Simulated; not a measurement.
# 4-layer F-CC-F chair (AA) in a perpendicular field, part 2 of 2

Wanted: the out-of-plane response of the 4-layer F-CC-F chair (AA). A positive field points along +c.

Plane-wave DFT, PBE-D3(BJ), built-in PAW (set soft_1); PAW set soft_1.

So far. Step 2 (Relaxation): The lattice constant a goes from 2.508 to 2.598 Å.

**3. Atoms held, field 0**

A sawtooth potential applies the field, turning back in the middle of the vacuum. With the dipole correction the typed value is the field outside the slab. The induced dipole is small, so the SCF threshold is tight.

The cell differs from the one that the last finished run ended in (c 72.567 → 39.044 Å).

Input file input.yaml:

```yaml
crystal:
  lattice:
    - [2.5975009489, 0.0, 0.0]
    - [-1.2987504745, 2.2495018081, 0.0]
    - [0.0, 0.0, 39.0443511577]
  atoms:
    - { symbol: F, position: [0.6666666667, 0.3333333333, 0.230507096] }
    - { symbol: C, position: [0.6666666667, 0.3333333333, 0.2656548317] }
    - { symbol: C, position: [0.3333333333, 0.6666666667, 0.2782519064] }
    - { symbol: F, position: [0.3333333333, 0.6666666667, 0.3133915602] }
    - { symbol: F, position: [0.6666666667, 0.3333333333, 0.3825900114] }
    - { symbol: C, position: [0.6666666667, 0.3333333333, 0.417728827] }
    - { symbol: C, position: [0.3333333333, 0.6666666667, 0.4303234915] }
    - { symbol: F, position: [0.3333333333, 0.6666666667, 0.4654622541] }
    - { symbol: F, position: [0.6666666667, 0.3333333333, 0.5345377459] }
    - { symbol: C, position: [0.6666666667, 0.3333333333, 0.5696765085] }
    - { symbol: C, position: [0.3333333333, 0.6666666667, 0.582271173] }
    - { symbol: F, position: [0.3333333333, 0.6666666667, 0.6174099886] }
    - { symbol: F, position: [0.6666666667, 0.3333333333, 0.6866084398] }
    - { symbol: C, position: [0.6666666667, 0.3333333333, 0.7217480936] }
    - { symbol: C, position: [0.3333333333, 0.6666666667, 0.7343451683] }
    - { symbol: F, position: [0.3333333333, 0.6666666667, 0.769492904] }
kpoints:
  mp_grid: { grid: [24, 24, 1] }
  band_path:
    path: [[0, 0, 0], [0.5, 0, 0], [0.33333333, 0.33333333, 0], [0, 0, 0]]
    npoints: 16
hamiltonian:
  xc: pbe
  dispersion: d3bj
  pseudopotentials: { kind: paw, paw: { folder: soft_1 } }
scf:
  occupations: { method: fermi_dirac, width: 0.02585 }
  convergence: { dr2_threshold: 1.0e-10 }
efield:
  axis: 3
  dipole_correction: true
  ramp_position: 0.97
  ramp_width: 0.06
  amplitude: 0
output:
  dos: { projected: true, e_range: [-6, 5] }
  write_potential: true
  write_density: true
  volumetric_format: npy
  elf: true
```

Command:

```bash
dft run input.yaml --threads 4 --pin off --max-ram 8192MiB --backend cpu --events-out ev --progress --plain --runs-dir out
```

Numbers of over 12 decimals in the logs are rounded to 6 here.

The log of the run:

```text
[...]
Crystal: 16 atoms, lattice volume = 228.139 Å³
Basis set: ecut = 420 eV, 4577 PW (Γ)
Bands: 60, of which v1, the nominal top of the filled ones, is band 44 counted from 1 (43 counted from 0)
Symmetry: 6 space group operations
k-points: 61 of 576 (time reversal used)
[...]
SCF iter   1: F=—  HF=-8469.628885 eV  |F-HF|=—  |Δ(HF+E_count)|=         —  Δρ=9.97e-2  dr2=1.03e1  ethr=3.10e-3  p=0.000 e·Å  D=2.84e-13 V/Å  ΔV_dip=-0.00 eV  dr2_dipole=2.68e-8  V_vac-E_F(+/−)=6.97/6.97 eV  ⟨swp⟩=6.9  Hψ=15459  notcnv=0  defer=167
efield: sawtooth ramp at fractional position 0.9700 (set: `efield.ramp_position`, or a place that a band, a saddle search or an elastic batch's reference lends), width 0.0600; the density the first Hamiltonian is built on has a dipole p = 0.000 e·Å; the dipole correction subtracts the counter field D = 2.84e-13 V/Å, which shifts the + side's vacuum level by -0.00 eV against the − side's; the planar-averaged density in the ramp window peaks in size at 5.3e-7 e/Å³
[...]
SCF iter   2: F=—  HF=-8467.010955 eV  |F-HF|=—  |Δ(HF+E_count)|=    2.62e0  Δρ=4.64e-2  dr2=1.86e0  ethr=3.10e-3  p=-0.000 e·Å  D=-4.61e-5 V/Å  ΔV_dip=0.00 eV  dr2_dipole=5.75e-10  V_vac-E_F(+/−)=6.63/6.63 eV  ⟨swp⟩=2.1  Hψ=7169  notcnv=0  defer=712
[...]
SCF iter  12: F=-8466.606888 eV  HF=-8466.606888 eV  |F-HF|=2.44e-10  |Δ(HF+E_count)|=  2.18e-11  Δρ=1.88e-7  dr2=5.63e-11  ethr=1.00e-12  p=0.000 e·Å  D=9.45e-8 V/Å  ΔV_dip=-0.00 eV  dr2_dipole=9.98e-14  V_vac-E_F(+/−)=6.17/6.17 eV  ⟨swp⟩=15.7  Hψ=17772  notcnv=0
SCF 1 converged in 12 iterations: F = -8466.606888 eV  dr2 = 5.63e-11
[...]
NSCF: frozen V_eff on 49 k-points
efield: sawtooth ramp at fractional position 0.9700 (kept from the solve that this one continues, or follows in the run), width 0.0600; the density the first Hamiltonian is built on has a dipole p = 0.000 e·Å; the dipole correction subtracts the counter field D = 9.45e-8 V/Å, which shifts the + side's vacuum level by -0.00 eV against the − side's; the planar-averaged density in the ramp window peaks in size at 1.6e-5 e/Å³
[...]
SCF converged after 12 iterations
Free energy (F): -8466.606888 eV
[...]
Internal energy: -8466.606888 eV  (E = F + TS)
E sigma→0 (E₀):  -8466.606888 eV
Fermi energy:    1.291706 eV
Dipole field:    D = -0.000000 V/Å  (p = -0.000000 e·Å, saw-weighted, corrected)
Work function:   Φ+ = 6.1655 eV   Φ− = 6.1658 eV
Levels:          The Fermi level and band energies are counted from a zero that moves with the ramp; work functions are not
[...]
--- Band table (eV; the first three rows and the last of 61) ---
  k-point 0: bands = [... 40 lower, -0.2480, -0.2480, -0.2456, -0.2456, 2.7707, 2.8953, 3.0645, 3.2162, ... 12 higher]
  k-point 1: bands = [... 40 lower, -0.3007, -0.2964, -0.2921, -0.2895, 2.8740, 2.9988, 3.1689, 3.3219, ... 12 higher]
  k-point 2: bands = [... 40 lower, -0.4234, -0.4184, -0.4132, -0.4099, 3.1400, 3.2640, 3.4338, 3.5879, ... 12 higher]
  k-point 60: bands = [... 40 lower, -3.3096, -3.2722, -3.2292, -3.1959, 8.6325, 8.6325, 8.6611, 8.6611, ... 12 higher]
```

Wall time 34 s (4 threads of Intel Xeon Platinum 8375C at 2.90GHz (Ice Lake), shared host); peak memory 1.2 GiB; 2.2 min of CPU time.

Reading the cycles: dr2 is the Hartree energy of the density residual (eV), the measure of convergence; HF is the Harris–Foulkes estimate of the energy, which meets the free energy F at convergence.

This step gave:

```
dipole along the normal            : -3.83e-7 e·Å
gap along the path                 : 3.016 eV
smallest direct gap along the path : 3.016 eV
ionisation energy, upper face      : 7.703 eV
electron affinity, upper face      : 4.687 eV
gap, the smaller of path and mesh  : 3.016 eV
```

The electron's electrostatic potential energy less the Fermi level oscillates, so the rows of the table below give means over windows of 2 Å about each position, cut where the curve ends. Its maxima inside the range that stand out by 2 % of the span (Å: eV): 10.6: -9.58, 13.6: 1.92, 16.5: -9.59, 19.5: 1.90, 22.6: -9.59, 25.5: 1.92, 28.5: -9.58. Its minima: 10.1: -9.92, 11.1: -9.92, 16.1: -9.92, 17.1: -9.92, 22.0: -9.92, 23.0: -9.92, 27.9: -9.92, 28.9: -9.92.

Running mean over a fixed 2.7 Å (it still follows the layers) of the planar mean; the ramp of the sawtooth is left out. Table of electron's electrostatic potential energy less the Fermi level by z; means over each step:

```tsv
z (Å)	electron's electrostatic potential energy less the Fermi level (eV)
4	6.17
6	6.15
8	2.51
10	-8.25
12	-4.61
14	0.900
16	-8.48
18	-4.25
20	0.724
22	-8.70
24	-3.87
26	0.559
28	-8.88
30	-3.43
32	5.25
34	6.17
```

The density of states has structure finer than the step of the table below, so its rows give means over 0.5 eV, whole bins alone (the curve runs from -6 to 3.46 eV). Peaks (eV: height): -5.48: 28.1, -5.09: 24.1, -2.99: 8.95.

Table of density of states by energy, zero at the Fermi level of the run, which the smearing sets inside the gap; means over each step:

```tsv
energy (eV)	density of states (states/eV a cell)
-5.5	13.1
-5.0	15.4
-4.5	5.31
-4.0	3.83
-3.5	4.35
-3.0	6.01
-2.5	3.31
-2.0	2.10
-1.5	0.615
-1.0	0
-0.5	0
0.0	0
0.5	0
1.0	0
1.5	0.0969
2.0	0.552
2.5	0.884
3.0	1.31
```

Projected DOS per atom over height of the atomic layer and energy from the Fermi level. Layers: F C C F F C C F F C C F F C C F from below.

Ten even steps from '0' (0.00 states/eV) to '9' (1.93 states/eV), each cell a mean:
```
0000000000000000
0000000000000000
0000000000000000
0000000000000000
0000000000000000
0000000000000000
0000000000000000
0000000000000000
0000000000000000
0000000000000000
0000000000000000
0000000000000000
0000000000000000
1001100110011001
2112211221122112
2112211221122112
1001100110011001
1001100110011001
2002200220022002
8008800880088008
9009900990099009
3003300330033003
```
Columns: height of the atomic layer (Å) from 9 to 30.0 (not evenly spaced); rows upwards: energy from the Fermi level (eV) from -5.96 to 3.4.

Electronic bands along the path, in eV, zero at the Fermi level of the run, which the smearing sets inside the gap:

```tsv
point	band 41	band 42	band 43	band 44	band 45	band 46	band 47	band 48
Γ	-1.54	-1.54	-1.54	-1.54	1.48	1.60	1.77	1.92
halfway	-2.46	-2.45	-2.44	-2.43	3.18	3.25	3.34	3.42
M	-2.99	-2.98	-2.96	-2.95	3.89	3.91	3.92	3.93
halfway	-3.76	-3.74	-3.72	-3.71	5.81	5.83	5.85	5.87
K	-4.60	-4.56	-4.52	-4.49	7.34	7.34	7.37	7.37
halfway	-3.09	-3.07	-3.05	-3.04	4.00	4.08	4.18	4.27
Γ	-1.54	-1.54	-1.54	-1.54	1.48	1.60	1.77	1.92
```

ELF in the ca plane at fractional y = 0.333, with atoms of F and C within 0.2 Å of it. It is the smooth field of the valence electrons, not physical close to the nuclei.

Ten even steps from '0' (0.00) to '9' (0.82), each cell a mean:
```
00000000000000000169985589611331003899647983
00000000000000000279888536510000005998863562
00000000000000000379769403510000005986871252
00000000000000000279987557610110004998865773
00000000000000000158973599612442002798547983
00000000000000000012320378524885100233116873
00000000000000000000000267525886100000014763
00000000000000000024531389624774000354126973
```
Columns run along c (16.0 Å, from fractional 0.04 to 0.45 of the cell), rows up along a (2.6 Å). Atoms in or near the plane, at fractional coordinates: F at (0.23, 0.67), C at (0.27, 0.67), F at (0.38, 0.67), C at (0.42, 0.67).

Electrostatic potential energy in the ca plane at fractional y = 0.333, with atoms of F and C within 0.2 Å of it. With pseudopotentials it is smooth inside the atoms' cores, unlike the true potential.

Values in eV, 5 rows by 16 columns, each cell a mean:
```
  7   7   7   7   7   7   6 -21 -21 -13   4   7   5 -22 -21 -12
  7   7   7   7   7   7   2 -43 -39 -25   4   7   1 -43 -40 -23
  7   7   7   7   7   7   6 -19 -19 -12   4   7   5 -19 -20 -11
  7   7   7   7   7   7   7   5  -1  -6   0   6   7   5  -1  -6
  7   7   7   7   7   7   7   5  -1  -5   1   6   7   5  -1  -5
```
Columns run along c (16.0 Å, from fractional 0.04 to 0.45 of the cell; values clipped at the 3rd and 97th percentile), rows up along a (2.6 Å). Atoms in or near the plane, at fractional coordinates: F at (0.23, 0.67), C at (0.27, 0.67), F at (0.38, 0.67), C at (0.42, 0.67).

Valence density in the ca plane at fractional y = 0.333, with atoms of F and C within 0.2 Å of it. It is the smooth field of the valence electrons, not physical close to the nuclei.

Ten steps, logarithmic in the rise over the least value, from '0' (0 e/Å³) to '9' (12 e/Å³), each cell a mean:
```
00000000000000000024654455321210001366445542
00000000000000000037985555311100002589655542
00000000000000000147996555410000002699755542
00000000000000000036875555321110002588655542
00000000000000000014553444322221001355434542
00000000000000000001221234323431000122123443
00000000000000000001111234333432000011113443
00000000000000000002222344323331000122223443
```
Columns run along c (16.0 Å, from fractional 0.04 to 0.45 of the cell), rows up along a (2.6 Å). Atoms in or near the plane, at fractional coordinates: F at (0.23, 0.67), C at (0.27, 0.67), F at (0.38, 0.67), C at (0.42, 0.67).

The gap is 3.02 eV, with the valence edge 7.70 eV and the conduction edge 4.69 eV under the upper vacuum level.

**4. Single point, field 0.1 V/Å**

input.yaml: that of step 3 with these lines changed.

```diff
@@ -37,7 +37,6 @@
   dipole_correction: true
-  ramp_position: 0.97
-  ramp_width: 0.06
-  amplitude: 0
+  ramp_position: 0.9616
+  ramp_width: 0.0768
+  amplitude: 0.1
 output:
-  dos: { projected: true, e_range: [-6, 5] }
   write_potential: true
@@ -45,2 +44 @@
   volumetric_format: npy
-  elf: true
```

The log of the run:

```text
[...]
Crystal: 16 atoms, lattice volume = 228.139 Å³
Basis set: ecut = 420 eV, 4577 PW (Γ)
Bands: 60, of which v1, the nominal top of the filled ones, is band 44 counted from 1 (43 counted from 0)
Symmetry: 6 space group operations
k-points: 61 of 576 (time reversal used)
[...]
k-point 0: bands = [... 40 lower, -0.1266, -0.1266, 0.1249, 0.1249, 2.5371, 2.8603, 3.1265, 3.4220, ... 12 higher]
  k-point 1: bands = [... 40 lower, -0.2536, -0.1709, -0.0020, 0.0807, 2.6406, 2.9644, 3.2309, 3.5269, ... 12 higher]
  k-point 2: bands = [... 40 lower, -0.5417, -0.3374, -0.2925, -0.0408, 2.9060, 3.2299, 3.4965, 3.7924, ... 12 higher]
  k-point 60: bands = [... 40 lower, -3.5072, -3.3775, -3.1280, -2.8709, 8.2871, 8.3148, 8.5396, 8.5679, ... 12 higher]
[key lines of the parts left out:]
SCF converged after 12 iterations
Free energy (F): -8466.609113 eV
Fermi energy:    1.344596 eV
Dipole field:    D = 0.035289 V/Å  (p = 0.044491 e·Å, saw-weighted, corrected)
```

Elapsed: 36 s, on 4 threads; peak memory 1.2 GiB; 2.3 min of CPU time.

The dipole is 0.0445 e·Å, and the gap 2.412 eV.

**5. Atoms held, field -0.1 V/Å**

input.yaml: that of step 4 with these lines changed.

```diff
@@ -39,3 +39,3 @@
   ramp_width: 0.0768
-  amplitude: 0.1
+  amplitude: -0.1
 output:
```

The log of the run:

```text
[...]
Crystal: 16 atoms, lattice volume = 228.139 Å³
Basis set: ecut = 420 eV, 4577 PW (Γ)
Bands: 60, of which v1, the nominal top of the filled ones, is band 44 counted from 1 (43 counted from 0)
Symmetry: 6 space group operations
k-points: 61 of 576 (time reversal used)
[...]
k-point 0: bands = [... 40 lower, -0.1266, -0.1266, 0.1250, 0.1250, 2.5371, 2.8603, 3.1265, 3.4220, ... 12 higher]
  k-point 1: bands = [... 40 lower, -0.2536, -0.1709, -0.0020, 0.0807, 2.6406, 2.9644, 3.2309, 3.5269, ... 12 higher]
  k-point 2: bands = [... 40 lower, -0.5417, -0.3374, -0.2925, -0.0408, 2.9060, 3.2299, 3.4965, 3.7924, ... 12 higher]
  k-point 60: bands = [... 40 lower, -3.5072, -3.3775, -3.1280, -2.8709, 8.2870, 8.3148, 8.5396, 8.5678, ... 12 higher]
[key lines of the parts left out:]
SCF converged after 12 iterations
Free energy (F): -8466.609113 eV
Fermi energy:    1.344597 eV
Dipole field:    D = -0.035290 V/Å  (p = -0.044493 e·Å, saw-weighted, corrected)
```

Run time: 30 s. Hardware: 4 threads; peak memory 1.2 GiB.

The dipole is -0.0445 e·Å, and the gap 2.412 eV.

**6. Single point, field 0.2 V/Å**

input.yaml: that of step 5 with these lines changed.

```diff
@@ -39,3 +39,3 @@
   ramp_width: 0.0768
-  amplitude: -0.1
+  amplitude: 0.2
 output:
```

The log of the run:

```text
[...]
Crystal: 16 atoms, lattice volume = 228.139 Å³
Basis set: ecut = 420 eV, 4577 PW (Γ)
Bands: 60, of which v1, the nominal top of the filled ones, is band 44 counted from 1 (43 counted from 0)
Symmetry: 6 space group operations
k-points: 61 of 576 (time reversal used)
[...]
k-point 0: bands = [... 40 lower, -0.0019, -0.0019, 0.4994, 0.4994, 2.1877, 2.7452, 3.2476, 3.7630, ... 12 higher]
  k-point 1: bands = [... 40 lower, -0.1288, -0.0462, 0.3724, 0.4551, 2.2913, 2.8495, 3.3521, 3.8676, ... 12 higher]
  k-point 2: bands = [... 40 lower, -0.4642, -0.1677, 0.0371, 0.3336, 2.5564, 3.1151, 3.6178, 4.1330, ... 12 higher]
  k-point 60: bands = [... 40 lower, -3.2137, -3.1107, -3.0024, -2.4979, 7.9001, 7.9560, 8.4006, 8.4571, ... 12 higher]
[key lines of the parts left out:]
SCF converged after 12 iterations
Free energy (F): -8466.615787 eV
Fermi energy:    1.357115 eV
Dipole field:    D = 0.070579 V/Å  (p = 0.088985 e·Å, saw-weighted, corrected)
```

Wall time 27 s (4 threads); peak memory 1.2 GiB.

The dipole is 0.0890 e·Å, and the gap 1.688 eV.

**7. Single point, field 0.3 V/Å**

input.yaml: that of step 6 with these lines changed.

```diff
@@ -39,3 +39,3 @@
   ramp_width: 0.0768
-  amplitude: 0.2
+  amplitude: 0.3
 output:
```

The log of the run:

```text
[...]
Crystal: 16 atoms, lattice volume = 228.139 Å³
Basis set: ecut = 420 eV, 4577 PW (Γ)
Bands: 60, of which v1, the nominal top of the filled ones, is band 44 counted from 1 (43 counted from 0)
Symmetry: 6 space group operations
k-points: 61 of 576 (time reversal used)
[...]
k-point 0: bands = [... 40 lower, 0.1230, 0.1230, 0.8738, 0.8738, 1.8215, 2.6217, 3.3713, 4.1251, ... 12 higher]
  k-point 1: bands = [... 40 lower, -0.0039, 0.0787, 0.7469, 0.8296, 1.9250, 2.7261, 3.4757, 4.2295, ... 12 higher]
  k-point 2: bands = [... 40 lower, -0.3391, -0.0428, 0.4118, 0.7082, 2.1899, 2.9916, 3.7414, 4.4949, ... 12 higher]
  k-point 60: bands = [... 40 lower, -2.8759, -2.8653, -2.7125, -2.1226, 7.5120, 7.5960, 8.2614, 8.3462, ... 12 higher]
[key lines of the parts left out:]
SCF converged after 13 iterations
Free energy (F): -8466.626910 eV
Fermi energy:    1.361237 eV
Dipole field:    D = 0.105875 V/Å  (p = 0.133485 e·Å, saw-weighted, corrected)
```

It took 30 s on 4 threads; peak memory 1.2 GiB.

The dipole is 0.133 e·Å, and the gap 0.948 eV.

**8. Response, atoms held**

This step: plane-wave DFT, PBE-D3(BJ), built-in PAW (set soft_1); response to a field along the normal, atoms held; PAW set soft_1.

The dipoles give the slope, and the difference of two potentials shows where the field is screened.

Numbers from this step:

| Quantity | Value |
| --- | --- |
| equivalent conductor thickness p/(ε₀AE) | 13.78 Å |
| distance between the outer atoms | 21.04 Å |

Table of dipole of the cell by applied field:

```tsv
applied field (V/Å)	dipole of the cell (e·Å)
-0.100	-0.0445
0.000	-3.8e-7
0.100	0.0445
0.200	0.0890
0.300	0.133
```

Local field over the applied field, running mean. From the potentials at -0.1 and 0.1 V/Å; running mean over 2.8 Å. Table of local field over applied field by z:

```tsv
z (Å)	local field over applied field
5	1.000
6	0.997
7	0.949
8	0.723
9	0.461
10	0.241
11	0.230
12	0.386
13	0.605
14	0.621
15	0.439
16	0.238
17	0.233
18	0.405
19	0.610
20	0.615
21	0.419
22	0.234
23	0.235
24	0.426
25	0.618
26	0.609
27	0.399
28	0.232
29	0.238
30	0.448
31	0.711
32	0.943
33	0.997
34	1.000
```

The induced electron density oscillates, so the rows of the table below give means over windows of 1 Å about each position, cut where the curve ends. Its first 14 maxima inside the range that stand out by 2 % of the span (Å: e/Å³ per V/Å): 8.5: 0.00456, 9.3: 0.00141, 10.4: 0.00412, 11.6: 0.00116, 12.3: -3.7e-4, 14.5: 0.00455, 15.2: 0.00141, 16.3: 0.00418, 17.5: 0.00117, 18.2: -3.0e-4, 20.4: 0.00455, 21.1: 0.00141, 22.3: 0.00421, 23.4: 0.00117. Its first 14 minima: 9.0: 2.0e-4, 9.7: -0.00119, 10.8: -0.00427, 12.0: -0.0014, 12.7: -0.00455, 14.9: 2.6e-4, 15.6: -0.00117, 16.8: -0.00421, 17.9: -0.00141, 18.7: -0.00455, 20.8: 3.0e-4, 21.5: -0.00117, 22.7: -0.00418, 23.9: -0.00141.

Electrons, planar mean, per unit field. Table of induced electron density by z; means over each step:

z (Å), induced electron density (e/Å³ per V/Å) and a bar from the least value:
```
        5    0.00000 ###############
        6    0.00001 ###############
        7    0.00017 ################
        8    0.00230 ############################
        9    0.00171 ########################
       10    0.00108 #####################
       11   -0.00127 #########
       12   -0.00058 ############
       13   -0.00287 
       14    0.00219 ###########################
       15    0.00142 #######################
       16    0.00125 ######################
       17   -0.00135 ########
       18   -0.00085 ###########
       19   -0.00269 #
       20    0.00250 #############################
       21    0.00107 #####################
       22    0.00131 ######################
       23   -0.00129 ########
       24   -0.00119 #########
       25   -0.00240 ###
       26    0.00274 ##############################
       27    0.00077 ###################
       28    0.00135 #######################
       29   -0.00121 #########
       30   -0.00151 #######
       31   -0.00247 ##
       32   -0.00019 ##############
       33   -0.00001 ###############
       34    0.00000 ###############
```

The smaller of the gaps on the path and on the k-mesh, counted as 0 under 0.03 eV; in a wide-gap layer a fall can come from a state in the tilted vacuum. Table of gap by applied field:

```tsv
applied field (V/Å)	gap (eV)
-0.100	2.41
0.000	3.02
0.100	2.41
0.200	1.69
0.300	0.948
```

By hand: between -0.1 and 0.1 V/Å the dipole changes by 0.08898 e·Å, a slope of 0.4449 e·Å²/V. A perfect conductor of thickness t has p = ε₀AEt, so t = 180.95 × 0.4449 / 5.843 = 13.78 Å (e/ε₀ = 180.95 V·Å, A in Å²).

The induced dipole is that of a conductor 13.78 Å thick.

**9. Results**

```yaml
gap_without_field: 3.02 eV
ionisation_energy_upper_face: 7.70 eV
electron_affinity_upper_face: 4.69 eV
equivalent_conductor_thickness_atoms_held: 13.8 Å
```

The induced dipole equals that of a perfect conductor 13.78 Å thick, while the outer atoms lie 21.04 Å apart; an out-of-plane ε follows only once a thickness t is chosen, by 1 − 1/ε = 13.78 Å / t. The gap goes from 3.02 eV to 0.95 eV at 0.3 V/Å. In a field the lowest empty level of a wide-gap layer can be a state in the vacuum, whose place depends on the cell. With the field reversed the gap is 2.41 eV at -0.1 V/Å. Semilocal functionals give gaps that are too small, and excitons are not included.

[Logs are printed without paths, hosts, clocks, repeated set-up lines and the standing remarks that a program may print on its own settings, such as how far it seeks lower states.]

[Hosts, paths, dates, database ids (printed as entryN), source tags and the programs' standing remarks are cut or masked in the printed files.]

[Maps of the electrostatic potential energy from the program leave out the sawtooth potential of an applied field or a dipole correction, so their vacuum need not be flat; planar profiles and work functions include it.]
